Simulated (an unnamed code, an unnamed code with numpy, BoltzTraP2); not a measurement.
**Carriers in GeBr2 (invented, CdI2 type)**

How do electrons and holes move in GeBr2 (invented, CdI2 type)? Find the band edges, their curvature and the transport coefficients against doping.

Calculated with the unnamed code; DFT LDA, scalar-relativistic, plane waves, PAW.

Report form: the programs' logs are mostly left out.

**1. The structure**

It takes space group P-3m1 (No. 164, trigonal). Conventional cell: a = 3.804 Å, b = 3.804 Å, c = 6.406 Å, α = 90.00°, β = 90.00°, γ = 120.00°. Nearest to Ge lie 6 Br at 2.69 Å. Nearest to Br lie 3 Ge at 2.69 Å. Farther neighbours and most contacts between anions are not listed.

**2. A first look on a coarse mesh**

A coarse mesh with broad smearing shows cheaply whether there is a gap and how far the cell is from rest. The later settings follow from it.

Contents of input.yaml:

```yaml
crystal:
  lattice:
    - [3.804231, 0.0, 0.0]
    - [-1.902116, 3.294561, 0.0]
    - [0.0, 0.0, 6.40614]
  atoms:
    - { symbol: Ge, position: [0.0, 0.0, 0.0] }
    - { symbol: Br, position: [0.333333, 0.666667, 0.242435] }
    - { symbol: Br, position: [0.666667, 0.333333, 0.757565] }
kpoints:
  mp_grid: { grid: [6, 6, 4] }
hamiltonian:
  xc: lda
scf:
  occupations: { method: gaussian, width: 0.1 }
output:
  forces: true
  stress: true
  eigenvalues: true
```

Launch:

```sh
> dft run input.yaml --threads 2 --pin off --max-ram 5120MiB --backend cpu --events-out ev --progress --plain --runs-dir out
```

Wall time 1.5 s (2 threads of Arm Neoverse V2, shared host); peak memory 0.32 GiB; 2.4 s of CPU time.

This step gave:

| Item | Value |
| --- | --- |
| free energy | -9604.9317 eV |
| pressure | 3.826 GPa |
| energy per atom | -3201.6439 eV |
| volume per atom | 26.76 Å³ |
| VBM k | 0, 0.1667, -0.25 |
| CBM k | 0, 0, -0.5 |
| gap on the ground-state mesh | 1.883 eV |
| direct gap on the ground-state mesh | 2.017 eV |

Force by atom:

```csv
atom,x (eV/Å),y (eV/Å),z (eV/Å),size
Ge1,0.000,0.000,0.000,0.000
Br2,0.000,0.000,0.659,0.659
Br3,0.000,0.000,-0.659,0.659
```

The cell starts compressed (3.8 GPa), and the mesh shows a gap of 1.88 eV.

**3. Rough relaxation**

The start is far from rest, so a rough relaxation on the coarse mesh comes first.

Changes to input.yaml since step 2:

```diff
@@ -19 +19,6 @@
   eigenvalues: true
+relax:
+  adjacent_minimum: "off"
+  f_tol: 0.05
+  max_steps: 80
+  cell: { stress_tol: 0.5 }
```

Elapsed: 5.5 s, on 2 threads; peak memory 0.34 GiB.

The steps of the relaxation:

```csv
step,energy less that of the first step (eV),largest force component (eV/Å),pressure (GPa),volume (Å³)
1,0.0000,0.6585,3.83,80.29
2,-0.0466,0.5066,-1.92,82.29
3,-0.0970,0.0488,-0.47,83.04
4,-0.1001,0.0080,0.02,81.64
5*,-0.1004,0.0079,0.02,81.64
```

Relaxation steps marked * repeat the geometry before them on a plane-wave basis chosen anew for their cell, so energy and pressure can jump there.

The run keeps the 12 symmetry operations that it works with, so distortions that break them were not tested.

```csv
"conventional cell, symmetrised",before,after,change
a (Å),3.804,3.911,+2.8 %
b (Å),3.804,3.911,+2.8 %
c (Å),6.406,6.162,-3.8 %
volume (Å³/atom),26.76,27.21,+1.7 %
```

The atoms that moved most (Å, as changes of fractional coordinates times the final cell):

```csv
atom,dx,dy,dz,length
Br2,0.000,0.000,0.108,0.108
Br3,0.000,0.000,-0.108,0.108
```

The relaxed structure:

```cif
data_structure
_symmetry_space_group_name_H-M 'P 1'
_symmetry_Int_Tables_number 1
_cell_length_a 3.9113
_cell_length_b 3.9113
_cell_length_c 6.1625
_cell_angle_alpha 90.000
_cell_angle_beta 90.000
_cell_angle_gamma 120.000
_cell_volume 81.64
loop_
_atom_site_label
_atom_site_type_symbol
_atom_site_fract_x
_atom_site_fract_y
_atom_site_fract_z
_atom_site_occupancy
Ge1 Ge 0.00000 0.00000 0.00000 1
Br2 Br 0.33333 0.66667 0.26003 1
Br3 Br 0.66667 0.33333 0.73997 1
```

This step gave:

```yaml
free_energy: -9605.0321 eV
pressure: 0.02255 GPa
energy_per_atom: -3201.6774 eV
volume_per_atom: 27.21 Å³
vbm_k: 0, 0, -0.5
gap_on_the_ground_state_mesh: 1.879 eV
direct_gap_on_the_ground_state_mesh: 1.879 eV
```

The relaxation ends with a largest force component of 0.0079 eV/Å and a pressure of 0.02 GPa.

**4. Relaxation**

Gaps and masses hang on the geometry, which is therefore relaxed at this level first.

Contents of input.yaml:

```yaml
crystal:
  lattice:
    - [3.9112923981, 2.968e-07, 0.0]
    - [-1.9556464561, 3.38727843, 0.0]
    - [0.0, 0.0, 6.1624676284]
  atoms:
    - { symbol: Ge, position: [0.0, 0.0, 0.0] }
    - { symbol: Br, position: [0.3333333333, 0.6666666667, 0.26002546] }
    - { symbol: Br, position: [0.6666666667, 0.3333333333, 0.73997454] }
kpoints:
  mp_grid: { grid: [9, 9, 6] }
hamiltonian:
  xc: lda
scf:
  occupations: { method: gaussian, width: 0.02 }
output:
  forces: true
  stress: true
  eigenvalues: true
relax:
  adjacent_minimum: "off"
  f_tol: 0.005
  max_steps: 80
  cell: { stress_tol: 0.05 }
```

It took 13 s on 2 threads; peak memory 0.38 GiB.

Relaxation path:

```csv
step,energy less that of the first step (eV),largest force component (eV/Å),pressure (GPa),volume (Å³)
1,0.0000,0.0049,0.02,81.64
2,-0.0003,0.0064,-0.02,81.50
3,-0.0004,0.0109,0.00,81.51
4,-0.0005,0.0016,0.00,81.35
5*,-0.0004,0.0016,0.00,81.35
```

Relaxation steps marked * repeat the geometry before them on a plane-wave basis chosen anew for their cell, so energy and pressure can jump there.

Forces are held to the 12 operations that the run works with; a distortion that breaks them can't arise in this run.

```csv
"conventional cell, symmetrised",before,after,change
a (Å),3.911,3.921,+0.2 %
b (Å),3.911,3.921,+0.2 %
c (Å),6.162,6.110,-0.9 %
volume (Å³/atom),27.21,27.12,-0.4 %
```

Final coordinates:

```
Ge Br
1.0
     3.92097    0.00000    0.00000
    -1.96048    3.39566    0.00000
     0.00000    0.00000    6.10990
Ge Br
1 2
Cartesian
  0.0000 0.0000 0.0000
  0.0000 2.2638 1.5964
  1.9605 1.1319 4.5135
```

This step gave:

```yaml
free_energy: -9605.0334 eV
pressure: 0.001945 GPa
energy_per_atom: -3201.6778 eV
volume_per_atom: 27.12 Å³
gap_on_the_ground_state_mesh: 1.853 eV
direct_gap_on_the_ground_state_mesh: 1.853 eV
```

**5. Tighter thresholds**

The runs that follow take small differences, which need a base closer to rest than an ordinary relaxation gives.

input.yaml, the sections that differ from step 4:

```yaml
crystal:
  lattice:
    - [3.9209652486, 2.975e-07, 0.0]
    - [-1.960482882, 3.3956553638, 0.0]
    - [0.0, 0.0, 6.1098990797]
  atoms:
    - { symbol: Ge, position: [0.0, 0.0, 0.0] }
    - { symbol: Br, position: [0.3333333333, 0.6666666667, 0.2612869179] }
    - { symbol: Br, position: [0.6666666667, 0.3333333333, 0.7387130821] }
scf:
  occupations: { method: fixed }
relax:
  adjacent_minimum: "off"
  f_tol: 0.001
  max_steps: 60
  cell: { stress_tol: 0.01 }
# kpoints, hamiltonian, output: as in step 4
```

It took 10 s on 2 threads; peak memory 0.38 GiB; 20 s of CPU time.

Little changed from the start: no atom moved by 0.005 Å and no cell edge by 0.1 %.

This step gave:

* pressure: 0.001408 GPa
* volume per atom: 27.13 Å³
* gap on the ground-state mesh: 1.855 eV
* direct gap on the ground-state mesh: 1.855 eV

**6. Band mesh and path**

A mesh of 18×18×10 points at fixed density shows where the extrema lie and feeds the interpolation.

Contents of input.yaml:

```yaml
crystal:
  lattice:
    - [3.9212086955, 2.976e-07, 0.0]
    - [-1.9606046054, 3.3958661951, 0.0]
    - [0.0, 0.0, 6.111582158]
  atoms:
    - { symbol: Ge, position: [0.0, 0.0, 0.0] }
    - { symbol: Br, position: [0.3333333333, 0.6666666667, 0.2611577138] }
    - { symbol: Br, position: [0.6666666667, 0.3333333333, 0.7388422862] }
kpoints:
  mp_grid: { grid: [9, 9, 6] }
  band_path:
    path:
      - [[0.0, 0.0, 0.0], [0.5, 0.0, 0.0], [0.33333333, 0.33333333, 0.0], [0.0, 0.0, 0.0], [0.0, 0.0, 0.5], [0.5, 0.0, 0.5], [0.33333333, 0.33333333, 0.5], [0.0, 0.0, 0.5]]
      - [[0.5, 0.0, 0.5], [0.5, 0.0, 0.0]]
      - [[0.33333333, 0.33333333, 0.5], [0.33333333, 0.33333333, 0.0]]
    npoints: 8
hamiltonian:
  xc: lda
scf:
  occupations: { method: gaussian, width: 0.01 }
  n_extra_bands: 9
output:
  eigenvalues: true
  boltztrap: { nscf_kmesh: [18, 18, 10] }
checkpoint:
  read: start.run
  write: ck
  compress: false
  write_wavefunctions: false
  write_every: 100000
```

Elapsed: 13 s, on 2 threads; peak memory 0.5 GiB; 25 s of CPU time.

Electronic bands along the path, in eV, zero at the Fermi level of the run; v1 is the highest filled band, c1 the lowest empty one:

```csv
point,v4,v3,v2,v1,c1,c2,c3,c4
Γ,-2.65,-2.65,-2.37,-2.32,1.27,2.46,2.46,6.42
halfway,-3.57,-2.46,-2.41,-1.17,1.72,2.80,2.89,5.44
M,-4.04,-3.38,-2.52,-1.57,1.78,2.90,4.03,4.37
halfway,-4.36,-3.35,-3.20,-1.58,2.70,3.14,3.96,5.03
K,-4.44,-3.54,-3.54,-1.73,3.53,3.53,3.89,6.22
halfway,-3.19,-3.18,-2.44,-1.17,2.34,2.63,3.03,5.89
Γ,-2.65,-2.65,-2.37,-2.32,1.27,2.46,2.46,6.42
halfway,-2.75,-2.54,-2.54,-1.38,1.11,2.35,2.35,6.51
A,-2.79,-2.48,-2.48,-0.93,0.93,2.25,2.25,6.33
halfway,-3.37,-3.25,-2.70,-1.42,2.15,2.95,3.22,5.69
L,-3.66,-3.04,-2.93,-1.97,2.23,2.89,3.39,5.21
halfway,-4.25,-2.71,-2.62,-1.40,2.42,2.82,3.19,5.99
H,-4.87,-2.53,-2.53,-0.96,2.43,2.43,3.44,7.01
halfway,-3.65,-2.96,-2.84,-1.18,2.21,3.04,3.27,5.86
A,-2.79,-2.48,-2.48,-0.93,0.93,2.25,2.25,6.33
jump to L,-3.66,-3.04,-2.93,-1.97,2.23,2.89,3.39,5.21
halfway,-3.94,-2.93,-2.71,-1.95,2.08,3.14,3.37,4.79
M,-4.04,-3.38,-2.52,-1.57,1.78,2.90,4.03,4.37
jump to H,-4.87,-2.53,-2.53,-0.96,2.43,2.43,3.44,7.01
halfway,-4.67,-3.00,-3.00,-1.34,2.97,2.97,3.67,6.50
K,-4.44,-3.54,-3.54,-1.73,3.53,3.53,3.89,6.22
```

On this path the gap is direct, 1.85 eV, with the valence top at A and the conduction bottom at A.

**7. Effective masses**

The curvature is taken from levels at small steps around each extremum, in 13 directions and at two step lengths.

input.yaml, the sections that differ from step 6:

```yaml
kpoints:
  mp_grid: { grid: [9, 9, 6] }
output:
  eigenvalues: true
  eigenstates:
    kpoints:
      - [0.0, 0.0, -0.5]
      - [0.004992638, -0.002496319, -0.5]
      - [0.0, 0.004323751, -0.5]
      - [0.0, 0.0, -0.492218492]
      - [0.003530328, 0.001292189, -0.5]
      - [0.003530328, -0.004822518, -0.5]
      - [0.003530328, -0.001765164, -0.494497643]
      - [0.003530328, -0.001765164, -0.505502357]
      [... 204 more points cut here ...]
# crystal, hamiltonian, scf, checkpoint: as in step 6
```

Elapsed: 8.8 s, on 2 threads; peak memory 0.42 GiB; 17 s of CPU time.

This step gave:

* gap: 1.855 eV
* least direct gap at the extrema: 1.855 eV

Principal masses from central differences at 0.008 and 0.03 1/Å; none where several bands meet, where no mass tensor could be fitted or where the gap at the point is too small for a parabola. Band extrema:

```csv
band,point,k1,k2,k3,valleys in the zone,degeneracy,E - E_VBM (eV),direct gap there (eV),m1 (m_e),m2 (m_e),m3 (m_e),DOS mass of one valley (m_e),conductivity mass (m_e),non-parabolicity (1/eV)
conduction,A,0,0,-0.5,1,1,1.855,1.855,0.234,0.234,0.975,0.377,0.313,-
conduction,M,0,-0.5,0,3,1,2.712,3.356,-,-,-,-,-,-
valence,A,0,0,-0.5,1,1,0,1.855,0.491,4.23,4.23,2.06,1.19,-
valence,H,0.3333,0.3333,-0.5,2,1,-0.0369,3.39,0.542,0.796,0.796,0.7,0.688,-
```

Cartesian directions of the cell. Directional masses, by row:

```csv
band,point,branch from the edge,offset from the edge (eV),m along 100 (m_e),m along 010 (m_e),m along 001 (m_e),m along 110 (m_e),m along 101 (m_e),m along 011 (m_e),m along 111 (m_e)
conduction,A,1,0,0.234,0.234,0.977,0.234,0.377,0.377,0.313
conduction,M,1,0,0.225,7.67,0.627,0.436,0.33,2.32,0.563
valence,A,1,0,4.14,4.13,0.487,4.14,0.883,0.888,1.19
valence,H,1,0,0.794,0.794,0.541,0.794,0.646,0.647,0.688
```

The band alignment (eV, zero at the valence-band maximum):

```csv
,energy (eV)
conduction A,1.85
conduction M,2.71
valence A,0.00
valence H,-0.04
```

The refined gap is 1.855 eV, within a few meV of the value on the ground-state mesh.

**8. Boltzmann transport at constant relaxation time**

Boltzmann transport with one relaxation time: doping only moves the chemical potential, and τ drops out of the Seebeck and Hall coefficients.

This step: DFT LDA, scalar-relativistic, plane waves, PAW (unnamed code with numpy post-processing).

Numbers from this step:

```
hole density-of-states mass at 300 K     : 2.77 m_e, all valleys
electron density-of-states mass at 300 K : 0.398 m_e, all valleys; rough where light
gap used                                 : 1.855 eV
```

Rigid bands, constant relaxation time; rows that the mesh does not resolve are left out; y agrees with x. Transport, by row, the first 40 of 48 rows:

```csv
T (K),"doping (cm^-3, + holes)",mu - E_VBM (eV),S x (uV/K),S z (uV/K),sigma/tau x (1/(Ω m s)),sigma/tau z (1/(Ω m s)),kappa_e/tau x (W/(m K s)),kappa_e/tau z (W/(m K s)),S² sigma/tau x (W/(m K² s)),S² sigma/tau z (W/(m K² s)),"R_H, B along z (cm³/C)",Lorenz number (1e-8 V²/K²),conductivity mass (m_e),minority/majority carriers,mean S with tau ~ 1/DOS (uV/K)
300,-1.00e21,2.415,-19.4,-52.1,5.99e19,4.79e18,4.48e14,4.86e13,2.26e10,1.30e10,-0.00456,2.53,0.678,3.20e-42,12.3
300,-3.00e20,2.169,-39.1,-13.9,2.43e19,3.14e18,1.76e14,2.11e13,3.72e10,6.05e8,-0.0196,2.4,0.491,1.40e-37,-4.6
300,-1.00e20,2.027,-62.6,-49.8,9.54e18,1.72e18,6.65e13,1.13e13,3.74e10,4.28e9,-0.0614,2.31,0.406,1.00e-34,-26.5
300,-3.00e19,1.932,-117.1,-108.1,3.15e18,6.42e17,2.00e13,3.84e12,4.32e10,7.51e9,-0.207,2.11,0.366,1.40e-32,-73.3
300,-1.00e19,1.88,-190.3,-182,1.08e18,2.31e17,6.47e12,1.29e12,3.92e10,7.64e9,-0.624,1.98,0.352,3.00e-31,-140.1
300,-3.00e18,1.84,-284.8,-276.7,3.29e17,7.14e16,1.90e12,3.83e11,2.67e10,5.46e9,-2.09,1.91,0.347,4.80e-30,-231
300,-1.00e18,1.808,-376.6,-368.5,1.10e17,2.40e16,6.28e11,1.27e11,1.56e10,3.26e9,-6.27,1.89,0.346,4.80e-29,-321.5
300,-1.00e17,1.748,-573.6,-565.6,1.10e16,2.41e15,6.26e10,1.27e10,3.63e9,7.72e8,-62.7,1.88,0.345,5.10e-27,-517.9
300,1.00e17,0.1824,906.4,846.5,2.20e15,3.37e15,1.32e10,1.97e10,1.81e9,2.41e9,57.5,1.97,1.09,5.10e-27,775.2
300,1.00e18,0.1228,708,648.2,2.20e16,3.37e16,1.32e11,1.97e11,1.11e10,1.42e10,5.75,1.97,1.09,5.10e-29,577.1
300,3.00e18,0.0943,613.3,553.8,6.62e16,1.01e17,3.96e11,5.89e11,2.49e10,3.10e10,1.91,1.97,1.09,5.60e-30,482.9
300,1.00e19,0.0628,509.6,451.1,2.22e17,3.35e17,1.32e12,1.95e12,5.76e10,6.82e10,0.572,1.97,1.09,5.00e-31,381
300,3.00e19,0.0334,415.2,359.1,6.74e17,9.96e17,3.99e12,5.76e12,1.16e11,1.28e11,0.189,1.95,1.08,5.30e-32,291.4
300,1.00e20,-0.001,312.1,263.3,2.32e18,3.22e18,1.35e13,1.84e13,2.26e11,2.23e11,0.0551,1.92,1.07,4.20e-33,203.7
300,3.00e20,-0.0375,219.4,183.3,7.39e18,9.10e18,4.26e13,5.09e13,3.56e11,3.06e11,0.0172,1.9,1.06,3.40e-34,141.3
300,1.00e21,-0.0926,126.5,103.9,2.60e19,2.69e19,1.61e14,1.57e14,4.17e11,2.90e11,0.00428,2.02,1.07,1.20e-35,80.9
600,-1.00e21,2.399,-43.7,-112.7,5.91e19,6.15e18,8.85e14,1.43e14,1.13e11,7.81e10,-0.00445,2.56,0.68,3.30e-21,8
600,-3.00e20,2.155,-74.9,-39.8,2.36e19,2.91e18,3.23e14,4.03e13,1.32e11,4.60e9,-0.0195,2.28,0.506,1.20e-18,-20.8
600,-1.00e20,2.008,-120.7,-93.5,9.10e18,1.52e18,1.19e14,1.65e13,1.33e11,1.33e10,-0.0612,2.15,0.429,6.40e-17,-60.4
600,-3.00e19,1.9,-196.9,-175.6,2.94e18,5.53e17,3.59e13,5.44e12,1.14e11,1.70e10,-0.207,2,0.394,1.70e-15,-134.5
600,-1.00e19,1.828,-281.9,-262.4,1.01e18,1.96e17,1.19e13,1.85e12,8.00e10,1.35e10,-0.623,1.93,0.383,2.10e-14,-217.9
600,-3.00e18,1.76,-382,-363,3.05e17,6.00e16,3.54e12,5.60e11,4.45e10,7.90e9,-2.08,1.9,0.379,2.60e-13,-317.2
600,-1.00e18,1.702,-475.6,-456.8,1.02e17,2.01e16,1.18e12,1.87e11,2.30e10,4.20e9,-6.24,1.9,0.378,2.40e-12,-410.5
600,-1.00e17,1.582,-673.5,-654.8,1.02e16,2.02e15,1.18e11,1.87e10,4.63e9,8.65e8,-62.4,1.89,0.377,2.50e-10,-608.3
600,1.00e17,0.4377,984.8,947.5,2.48e15,2.61e15,2.50e10,2.38e10,2.41e9,2.34e9,35,1.62,1.12,2.50e-10,905.3
600,1.00e18,0.3186,786.4,749.1,2.48e16,2.61e16,2.50e11,2.38e11,1.53e10,1.46e10,3.5,1.62,1.12,2.50e-12,706.9
600,3.00e18,0.2618,691.7,654.5,7.44e16,7.82e16,7.50e11,7.15e11,3.56e10,3.35e10,1.17,1.63,1.12,2.70e-13,612.3
600,1.00e19,0.1993,588,550.9,2.48e17,2.61e17,2.50e12,2.38e12,8.58e10,7.91e10,0.349,1.63,1.12,2.40e-14,508.9
600,3.00e19,0.142,493.4,456.6,7.45e17,7.79e17,7.51e12,7.13e12,1.81e11,1.62e11,0.116,1.63,1.12,2.70e-15,415.3
600,1.00e20,0.0779,390,354.2,2.49e18,2.57e18,2.52e13,2.36e13,3.79e11,3.23e11,0.0341,1.63,1.12,2.30e-16,314.9
600,3.00e20,0.016,296.3,263,7.53e18,7.52e18,7.64e13,6.95e13,6.61e11,5.20e11,0.0108,1.64,1.12,2.40e-17,228.3
600,1.00e21,-0.0631,196.9,168.6,2.53e19,2.32e19,2.61e14,2.22e14,9.81e11,6.59e11,0.0026,1.68,1.15,1.50e-18,143.4
900,-1.00e21,2.377,-68.5,-154.5,5.74e19,7.59e18,1.26e15,2.56e14,2.69e11,1.81e11,-0.00436,2.52,0.691,4.90e-14,0.5
900,-3.00e20,2.133,-109,-91.8,2.25e19,2.78e18,4.48e14,8.06e13,2.67e11,2.34e10,-0.0193,2.27,0.531,3.80e-12,-39.5
900,-1.00e20,1.976,-169,-139,8.52e18,1.31e18,1.62e14,2.51e13,2.43e11,2.53e10,-0.0609,2.11,0.461,8.80e-11,-95.1
900,-3.00e19,1.849,-255.2,-226.2,2.72e18,4.60e17,4.94e13,7.46e12,1.77e11,2.35e10,-0.206,2,0.43,1.50e-9,-180.7
900,-1.00e19,1.752,-344.1,-315.8,9.24e17,1.61e17,1.65e13,2.48e12,1.09e11,1.60e10,-0.62,1.97,0.421,1.60e-8,-269.2
900,-3.00e18,1.655,-445.7,-417.7,2.79e17,4.91e16,4.96e12,7.45e11,5.54e10,8.57e9,-2.07,1.95,0.418,1.80e-7,-370.6
900,-1.00e18,1.569,-539.7,-511.8,9.32e16,1.65e16,1.65e12,2.48e11,2.72e10,4.31e9,-6.22,1.95,0.417,1.70e-6,-464.6
900,-1.00e17,1.39,-737.7,-709.4,9.33e15,1.65e15,1.68e11,2.68e10,5.08e9,8.31e8,-62.1,1.98,0.416,1.70e-4,-662.7
```

Mean of the diagonal. The Seebeck coefficient by p-type doping:

```csv
p-type doping (cm^-3),300 K (μV/K),600 K (μV/K),900 K (μV/K)
1.0e17,886,972,1012
1.0e18,688,774,815
3.0e18,594,679,720
1.0e19,490,576,617
3.0e19,396,481,522
1.0e20,296,378,419
3.0e20,207,285,324
1.0e21,119,188,223
```

The density of states has structure finer than the step of the table below, so its rows give means over 0.2 eV, whole bins alone (the curve runs from -1.5 to 3.34 eV). Peaks (eV: height): -0.62: 3.41, -0.24: 3.64, 3.28: 3.96.

The density of states by energy, zero at the valence-band maximum; means over each step:

```csv
energy (eV),density of states (states/eV/cell)
-1.4,1.22
-1.2,0.109
-1.0,0.542
-0.8,1.06
-0.6,2.59
-0.4,2.68
-0.2,2.63
0.0,0.403
0.2,0
0.4,0
0.6,0
0.8,0
1.0,0
1.2,0
1.4,0
1.6,0
1.8,0.00435
2.0,0.0682
2.2,0.180
2.4,0.324
2.6,0.731
2.8,1.33
3.0,1.81
3.2,3.15
```

Settings: bands on 18×18×10 points, 1864 star functions (5 a point), sums on 96×96×55; no shift of the gap.

The thermal density-of-states mass of electrons, 0.40 mₑ, agrees with 0.38 mₑ from the curvature and the valley count.

[end of part 1 of 2]

[Launcher and loader lines and one remark on files are left out of these logs.]

[Logs are printed without paths, hosts, clocks, repeated set-up lines and the standing remarks that a program may print on its own settings, such as how far it seeks lower states.]

[Hosts, paths, dates, database ids (printed as entryN), source tags and the programs' standing remarks are cut or masked in the printed files.]
